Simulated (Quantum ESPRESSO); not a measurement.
# The (110) face of zinc-blende GaP (10-atom slab): surface electronic structure, part 2 of 5

Aim: the bands that angle-resolved photoemission would see on the (110) face of zinc-blende GaP (10-atom slab), and the vacuum level.

Quantum ESPRESSO 7.5; DFT, PBEsol, plane waves, ultrasoft GBRV pseudopotentials, scalar-relativistic.

So far: The starting structure; Relaxing the atoms.

## (3) Self-consistent run

The self-consistent run comes first.

File scf.in:

```
&control
  calculation = 'scf'
  prefix = 'pes'
  outdir = './tmp'
  pseudo_dir = './pp'
  tprnfor = .true.
/
&system
  ibrav = 0
  nat = 10
  ntyp = 2
  ecutwfc = 40.0
  ecutrho = 200.0
  occupations = 'smearing'
  nbnd = 74
  smearing = 'fd'
  degauss = 0.00147
/
&electrons
  conv_thr = 6e-08
  mixing_beta = 0.3
  electron_maxstep = 120
  mixing_mode = 'local-TF'
/
ATOMIC_SPECIES
P 30.9738 p_pbesol_v1.5.uspp.F.UPF
Ga 69.7230 ga_pbesol_v1.4.uspp.F.UPF
CELL_PARAMETERS angstrom
 3.854438940 0.000000000 0.000000000
 0.000000000 5.451001510 0.000000000
 0.000000000 0.000000000 22.008877200
ATOMIC_POSITIONS crystal
P 0.500000000 0.271896750 0.682855520
Ga 0.000000000 0.065051740 0.654334170
Ga 0.500000000 0.491415070 0.589877930
P 0.000000000 0.740756080 0.586527230
Ga 0.000000000 0.000000000 0.500000000
P 0.500000000 0.250000000 0.500000000
Ga 0.500000000 0.491415070 0.410122070
P 0.000000000 0.740756080 0.413472770
Ga 0.000000000 0.065051740 0.345665830
P 0.500000000 0.271896750 0.317144480
K_POINTS automatic
8 6 1 0 0 0
```

Command:

```
> OMP_NUM_THREADS=1 mpirun -n 4 pw.x -nk 4 -in scf.in > scf.out
```

The log of the run:

```text
[banner, memory and clock lines left out]
Program PWSCF v.7.5 starts

          URL

     Message from routine setup:
     using ibrav=0 with symmetry is DISCOURAGED, use correct ibrav instead

     G-vector sticks info

     bravais-lattice index     =            0
     lattice parameter (alat)  =       7.2838  a.u.
     unit-cell volume          =    3120.5559 (a.u.)^3
     number of atoms/cell      =           10
     number of atomic types    =            2
     number of electrons       =       120.00
     number of Kohn-Sham states=           74
     kinetic-energy cutoff     =      40.0000  Ry
     charge density cutoff     =     200.0000  Ry
     scf convergence threshold =      6.0E-08
     mixing beta               =       0.3000
     number of iterations used =            8  local-TF  mixing
     Exchange-correlation= SLA  PW   PSX  PSC
                           (   1   4  10   8   0   0   0)

     celldm(1)=   7.283834  celldm(2)=   0.000000  celldm(3)=   0.000000
     celldm(4)=   0.000000  celldm(5)=   0.000000  celldm(6)=   0.000000

     crystal axes: (cart. coord. in units of alat)
               a(1) = (   1.000000   0.000000   0.000000 )
               a(2) = (   0.000000   1.414214   0.000000 )
               a(3) = (   0.000000   0.000000   5.710008 )

     reciprocal axes: (cart. coord. in units 2 pi/alat)
               b(1) = (  1.000000  0.000000  0.000000 )
               b(2) = (  0.000000  0.707107  0.000000 )
               b(3) = (  0.000000  0.000000  0.175131 )

     PseudoPot. # 1 for P  read from file:
     ./pp/p_pbesol_v1.5.uspp.F.UPF
     Pseudo is Ultrasoft + core correction, Zval =  5.0
     Generated by new atomic code, or converted to UPF format
     Using radial grid of  903 points,  6 beta functions with:
                l(1) =   0
                l(2) =   0
                l(3) =   1
                l(4) =   1
                l(5) =   2
                l(6) =   2
     Q(r) pseudized with  8 coefficients,  rinner =    1.300   1.300   1.300
                                                       1.300   1.300

     PseudoPot. # 2 for Ga read from file:
     ./pp/ga_pbesol_v1.4.uspp.F.UPF
     Pseudo is Ultrasoft + core correction, Zval = 19.0
     Generated by new atomic code, or converted to UPF format
     Using radial grid of  871 points,  6 beta functions with:
                l(1) =   0
                l(2) =   0
                l(3) =   1
                l(4) =   1
                l(5) =   2
                l(6) =   2
     Q(r) pseudized with  8 coefficients,  rinner =    1.250   1.250   1.250
                                                       1.250   1.250

     atomic species   valence    mass     pseudopotential
     P                 5.00    30.97380     P ( 1.00)
     Ga               19.00    69.72300     Ga( 1.00)

      4 Sym. Ops. (no inversion) found

   Cartesian axes

     site n.     atom                  positions (alat units)
         1        P      tau(   1) = (   0.5000000   0.3845202   3.8991105  )
         2        Ga     tau(   2) = (   0.0000000   0.0919971   3.7362533  )
         3        Ga     tau(   3) = (   0.5000000   0.6949661   3.3682077  )
         4        P      tau(   4) = (   0.0000000   1.0475876   3.3490752  )
         5        Ga     tau(   5) = (   0.0000000   0.0000000   2.8550040  )
         6        P      tau(   6) = (   0.5000000   0.3535535   2.8550040  )
         7        Ga     tau(   7) = (   0.5000000   0.6949661   2.3418003  )
         8        P      tau(   8) = (   0.0000000   1.0475876   2.3609328  )
         9        Ga     tau(   9) = (   0.0000000   0.0919971   1.9737547  )
        10        P      tau(  10) = (   0.5000000   0.3845202   1.8108975  )

     number of k points=    20  Fermi-Dirac smearing, width (Ry)=  0.0015
                       cart. coord. in units 2pi/alat
        k(    1) = (   0.0000000   0.0000000   0.0000000), wk =   0.0416667
        k(    2) = (   0.0000000   0.1178511   0.0000000), wk =   0.0833333
        k(    3) = (   0.0000000   0.2357022   0.0000000), wk =   0.0833333
        k(    4) = (   0.0000000  -0.3535533   0.0000000), wk =   0.0416667
        k(    5) = (   0.1250000   0.0000000   0.0000000), wk =   0.0833333
        k(    6) = (   0.1250000   0.1178511   0.0000000), wk =   0.1666667
        k(    7) = (   0.1250000   0.2357022   0.0000000), wk =   0.1666667
        k(    8) = (   0.1250000  -0.3535533   0.0000000), wk =   0.0833333
        k(    9) = (   0.2500000   0.0000000   0.0000000), wk =   0.0833333
        k(   10) = (   0.2500000   0.1178511   0.0000000), wk =   0.1666667
        k(   11) = (   0.2500000   0.2357022   0.0000000), wk =   0.1666667
        k(   12) = (   0.2500000  -0.3535533   0.0000000), wk =   0.0833333
        k(   13) = (   0.3750000   0.0000000   0.0000000), wk =   0.0833333
        k(   14) = (   0.3750000   0.1178511   0.0000000), wk =   0.1666667
        k(   15) = (   0.3750000   0.2357022   0.0000000), wk =   0.1666667
        k(   16) = (   0.3750000  -0.3535533   0.0000000), wk =   0.0833333
        k(   17) = (  -0.5000000   0.0000000   0.0000000), wk =   0.0416667
        k(   18) = (  -0.5000000   0.1178511   0.0000000), wk =   0.0833333
        k(   19) = (  -0.5000000   0.2357022   0.0000000), wk =   0.0833333
        k(   20) = (  -0.5000000  -0.3535533   0.0000000), wk =   0.0416667

     Dense  grid:   149253 G-vectors     FFT dimensions: (  36,  48, 192)

     Smooth grid:   106703 G-vectors     FFT dimensions: (  30,  45, 180)

     Initial potential from superposition of free atoms

     starting charge     114.9992, renormalised to     120.0000

     negative rho (up, down):  3.876E-03 0.000E+00
     Starting wfcs are   80 randomized atomic wfcs

     per-process dynamical memory:   195.4 Mb

     Self-consistent Calculation

     iteration #  1     ecut=    40.00 Ry     beta= 0.30
     Davidson diagonalization with overlap
     ethr =  1.00E-02,  avg # of iterations =  4.8

     negative rho (up, down):  1.086E-02 0.000E+00

     total energy              =   -2152.42459508 Ry
     estimated scf accuracy    <      35.55798802 Ry

     iteration #  2     ecut=    40.00 Ry     beta= 0.30
     Davidson diagonalization with overlap
     ethr =  1.00E-02,  avg # of iterations =  2.0

     negative rho (up, down):  2.769E-02 0.000E+00

     total energy              =   -2151.96251740 Ry
     estimated scf accuracy    <       7.50427637 Ry

     iteration #  3     ecut=    40.00 Ry     beta= 0.30
     Davidson diagonalization with overlap
     ethr =  6.25E-03,  avg # of iterations =  2.0

[...]
Davidson diagonalization with overlap
     ethr =  2.37E-06,  avg # of iterations = 13.1

     negative rho (up, down):  6.388E-03 0.000E+00

     total energy              =   -2152.47555052 Ry
     estimated scf accuracy    <       0.00065145 Ry

     iteration # 11     ecut=    40.00 Ry     beta= 0.30
     Davidson diagonalization with overlap
     c_bands:  1 eigenvalues not converged
     ethr =  5.43E-07,  avg # of iterations =  8.6

     negative rho (up, down):  2.928E-03 0.000E+00

     total energy              =   -2152.47565824 Ry
     estimated scf accuracy    <       0.00008459 Ry

     iteration # 12     ecut=    40.00 Ry     beta= 0.30
     Davidson diagonalization with overlap
     ethr =  7.05E-08,  avg # of iterations =  7.3

     negative rho (up, down):  1.465E-03 0.000E+00

     total energy              =   -2152.47564995 Ry
     estimated scf accuracy    <       0.00007029 Ry

     iteration # 13     ecut=    40.00 Ry     beta= 0.30
     Davidson diagonalization with overlap
     ethr =  5.86E-08,  avg # of iterations =  8.4

     negative rho (up, down):  1.167E-03 0.000E+00

     total energy              =   -2152.47563054 Ry
     estimated scf accuracy    <       0.00003127 Ry

     iteration # 14     ecut=    40.00 Ry     beta= 0.30
     Davidson diagonalization with overlap
     ethr =  2.61E-08,  avg # of iterations =  3.5

     negative rho (up, down):  7.065E-04 0.000E+00

     total energy              =   -2152.47563605 Ry
     estimated scf accuracy    <       0.00000232 Ry

     iteration # 15     ecut=    40.00 Ry     beta= 0.30
     Davidson diagonalization with overlap
     ethr =  1.93E-09,  avg # of iterations =  5.2

     negative rho (up, down):  6.785E-04 0.000E+00

     total energy              =   -2152.47563556 Ry
     estimated scf accuracy    <       0.00000101 Ry

     iteration # 16     ecut=    40.00 Ry     beta= 0.30
     Davidson diagonalization with overlap
     ethr =  8.42E-10,  avg # of iterations =  2.0

     negative rho (up, down):  6.546E-04 0.000E+00

     total energy              =   -2152.47563575 Ry
     estimated scf accuracy    <       0.00000021 Ry

     iteration # 17     ecut=    40.00 Ry     beta= 0.30
     Davidson diagonalization with overlap
     ethr =  1.78E-10,  avg # of iterations =  3.4

     negative rho (up, down):  6.371E-04 0.000E+00

     End of self-consistent calculation

          k = 0.0000 0.0000 0.0000 ( 13341 PWs)   bands (ev):

   -93.7530 -93.7530 -93.6095 -93.6094 -93.5810 -93.5810 -93.5539 -93.5412
   -93.5381 -93.4583 -93.4581 -93.4480 -93.4480 -93.4360 -93.4358 -14.3454
   -14.3411 -14.3038 -14.2827 -14.2289 -14.2280 -14.2146 -14.2138 -14.2133
   -14.1889 -14.1876 -14.1838 -14.1514 -14.1203 -14.1031 -14.0982 -14.0857
   -14.0622 -14.0592 -14.0558 -14.0465 -14.0013 -13.9923 -13.9899 -13.9841
   -11.9323 -11.1279  -9.9817  -9.2505  -9.1028  -6.3075  -5.5726  -4.3399
    -3.6761  -2.8561  -2.4877  -2.1958  -1.9124  -1.6111  -1.5456  -0.7348
    -0.1909  -0.0822  -0.0368   0.2755   1.9139   2.1262   2.4101   2.8554
     3.1783   3.3322   4.0982   4.1926   4.4627   4.6429   4.9413   5.2099
     5.3721   5.9955

          k = 0.0000 0.1179 0.0000 ( 13359 PWs)   bands (ev):

   -93.7530 -93.7530 -93.6095 -93.6095 -93.5810 -93.5810 -93.5539 -93.5412
   -93.5381 -93.4583 -93.4582 -93.4480 -93.4480 -93.4360 -93.4358 -14.3487
   -14.3442 -14.3014 -14.2820 -14.2269 -14.2260 -14.2133 -14.2130 -14.2129
   -14.1894 -14.1881 -14.1828 -14.1511 -14.1259 -14.1044 -14.0977 -14.0875
   -14.0614 -14.0582 -14.0581 -14.0478 -14.0011 -13.9912 -13.9891 -13.9839
   -11.8144 -11.0297  -9.9560  -9.4770  -9.4067  -5.9079  -5.6839  -4.6392
    -3.4321  -2.7003  -2.6391  -2.0827  -1.6835  -1.5223  -1.3693  -0.7206
[...]
5.3517   5.4969

          k = 0.0000 0.2357 0.0000 ( 13363 PWs)   bands (ev):

[...]
5.5961   5.6917

          k = 0.0000-0.3536 0.0000 ( 13352 PWs)   bands (ev):

[...]
5.6437   5.6844

          k = 0.1250 0.0000 0.0000 ( 13365 PWs)   bands (ev):

[...]
5.5006   5.5521

          k = 0.1250 0.1179 0.0000 ( 13347 PWs)   bands (ev):

[...]
5.6155   5.6192

          k = 0.1250 0.2357 0.0000 ( 13337 PWs)   bands (ev):

[...]
5.6572   5.7657

          k = 0.1250-0.3536 0.0000 ( 13340 PWs)   bands (ev):

[...]
5.4439   5.7402

          k = 0.2500 0.0000 0.0000 ( 13337 PWs)   bands (ev):

[...]
6.0353   6.0365

          k = 0.2500 0.1179 0.0000 ( 13346 PWs)   bands (ev):

[...]
6.0459   6.0531

          k = 0.2500 0.2357 0.0000 ( 13324 PWs)   bands (ev):

[...]
6.0844   6.3081

          k = 0.2500-0.3536 0.0000 ( 13304 PWs)   bands (ev):

[...]
6.1311   6.1851

          k = 0.3750 0.0000 0.0000 ( 13342 PWs)   bands (ev):

[...]
6.5170   6.5796

          k = 0.3750 0.1179 0.0000 ( 13313 PWs)   bands (ev):

[...]
6.3876   6.6569

          k = 0.3750 0.2357 0.0000 ( 13295 PWs)   bands (ev):

[...]
6.1117   6.6229

          k = 0.3750-0.3536 0.0000 ( 13294 PWs)   bands (ev):

[...]
5.7429   6.5967

          k =-0.5000 0.0000 0.0000 ( 13322 PWs)   bands (ev):

[...]
6.4791   6.9075

          k =-0.5000 0.1179 0.0000 ( 13312 PWs)   bands (ev):

[...]
6.9015   7.0852

          k =-0.5000 0.2357 0.0000 ( 13326 PWs)   bands (ev):

[...]
6.8726   6.8847

          k =-0.5000-0.3536 0.0000 ( 13316 PWs)   bands (ev):

[...]
-93.5380 -93.4581 -93.4581 -93.4480 -93.4480 -93.4359 -93.4358 -14.3321
   -14.3268 -14.2847 -14.2845 -14.2582 -14.2441 -14.2413 -14.2194 -14.2109
   -14.2096 -14.2057 -14.1514 -14.1279 -14.1149 -14.1064 -14.1038 -14.0733
   -14.0716 -14.0491 -14.0475 -14.0350 -14.0088 -13.9990 -13.9855 -13.9812
    -9.9480  -9.7570  -9.4335  -9.0066  -8.7352  -6.5528  -6.1514  -6.0492
    -5.8919  -5.8132  -3.0634  -3.0210  -2.7517  -2.4042  -1.7472  -1.5510
    -1.4572  -1.1377  -0.4374  -0.2449   1.6562   2.7920   3.0388   3.4540
     3.8530   4.3618   4.5263   4.6235   5.0757   5.1301   5.4983   5.8724
     5.9529   6.1941

     the Fermi energy is     0.7601 ev

!    total energy              =   -2152.47563575 Ry
     estimated scf accuracy    <       0.00000006 Ry
     smearing contrib. (-TS)   =      -0.00000000 Ry
     internal energy E=F+TS    =   -2152.47563575 Ry

     The total energy is F=E-TS. E is the sum of the following terms:
     one-electron contribution =   -7875.57048994 Ry
     hartree contribution      =    3946.77584233 Ry
     xc contribution           =    -269.23859107 Ry
     ewald contribution        =    2045.55760293 Ry

     convergence has been achieved in  17 iterations

     negative rho (up, down):  6.371E-04 0.000E+00

     Forces acting on atoms (cartesian axes, Ry/au):

     atom    1 type  1   force =     0.00000000    0.00075553    0.00095070
     atom    2 type  2   force =     0.00000000    0.00110834    0.00153727
     atom    3 type  2   force =     0.00000000    0.00012035    0.00121807
     atom    4 type  1   force =     0.00000000   -0.00000174   -0.00006574
     atom    5 type  2   force =     0.00000000   -0.00554645    0.00000000
     atom    6 type  1   force =     0.00000000    0.00158148    0.00000000
     atom    7 type  2   force =    -0.00000000    0.00012035   -0.00121807
     atom    8 type  1   force =     0.00000000   -0.00000174    0.00006574
     atom    9 type  2   force =     0.00000000    0.00110834   -0.00153727
     atom   10 type  1   force =     0.00000000    0.00075553   -0.00095070

     Total force =     0.006812     Total SCF correction =     0.000408

     XML data file, charge density, pseudopotentials, collected wavefunctions

                                        0.00s GPU  (     536 calls)
```

Run time: 3.3 min. Hardware: 4 MPI ranks of Arm Neoverse V2, shared host.

Numbers from this step:

| Item | Value |
| --- | --- |
| free energy | -29285.9230 eV |
| Fermi energy | 0.7601 eV |
| gap on the k-mesh | 0.8952 eV |

## (4) Planar potential and vacuum level

pp.x writes the bare plus Hartree potential and average.x takes its planar mean, whose flat part in the vacuum is the vacuum level.

File pp.in:

```
&inputpp
  prefix = 'pes'
  outdir = './tmp'
  filplot = 'v.dat'
  plot_num = 11
/
```

File average.in:

```
1
v.dat
1.0
400
3
3.779
```

Command:

```
> OMP_NUM_THREADS=1 pp.x -in pp.in > pp.out
> OMP_NUM_THREADS=1 average.x < average.in > average.out
```

The log of the run:

```text
[banner, memory and clock lines left out]
Program POST-PROC v.7.5 starts

          URL

     ./tmp/pes.save/

     IMPORTANT: XC functional enforced from input :
     Exchange-correlation= PBESOL
                           (   1   4  10   8   0   0   0)
     Any further DFT definition will be discarded
     Please, verify this is what you really want

     G-vector sticks info

     negative rho (up, down):  6.371E-04 0.000E+00

     Calling punch_plot, plot_num =  11
     Writing data to file  v.dat
     Message from routine chdens:
     namelist plot not found or invalid, exiting
```

The job ended after 2.5 s (1 MPI rank).

This step gave:

```
ionisation potential, upper face                                    : 5.381 eV
upper vacuum level less the lowest empty level (Kohn–Sham affinity) : 4.486 eV
ionisation potential, lower face                                    : 5.381 eV
```

The planar mean, electrostatic potential oscillates, so the rows of the table below give means over windows of 1.82 Å about each position, cut where the curve ends. Its maxima inside the range that stand out by 2 % of the span (Å: eV): 8.2: -2.16, 10.0: 0.263, 12.0: 0.263, 13.8: -2.16. Its minima: 7.2: -6.78, 9.1: -9.71, 11.0: -9.40, 12.9: -9.71, 14.8: -6.78.

From the valence-band maximum. Planar mean, electrostatic potential against z; means over each step:

```tsv
z (Å)	planar mean, electrostatic potential (eV)
0.91	5.38
2.73	5.38
4.55	5.32
6.37	0.0783
8.19	-5.13
10.01	-4.17
11.83	-4.17
13.65	-5.39
15.47	-0.975
17.29	5.28
19.11	5.38
20.93	5.38
```

(Part 2 of 5 ends here.)

[Logs are printed without paths, hosts, clocks, repeated set-up lines and the standing remarks that a program may print on its own settings, such as how far it seeks lower states.]

[Hosts, paths, dates, database ids (printed as entryN), source tags and the programs' standing remarks are cut or masked in the printed files.]

[Maps of the electrostatic potential energy from the unnamed code leave out the sawtooth potential of an applied field or a dipole correction, so their vacuum need not be flat; work functions include it.]
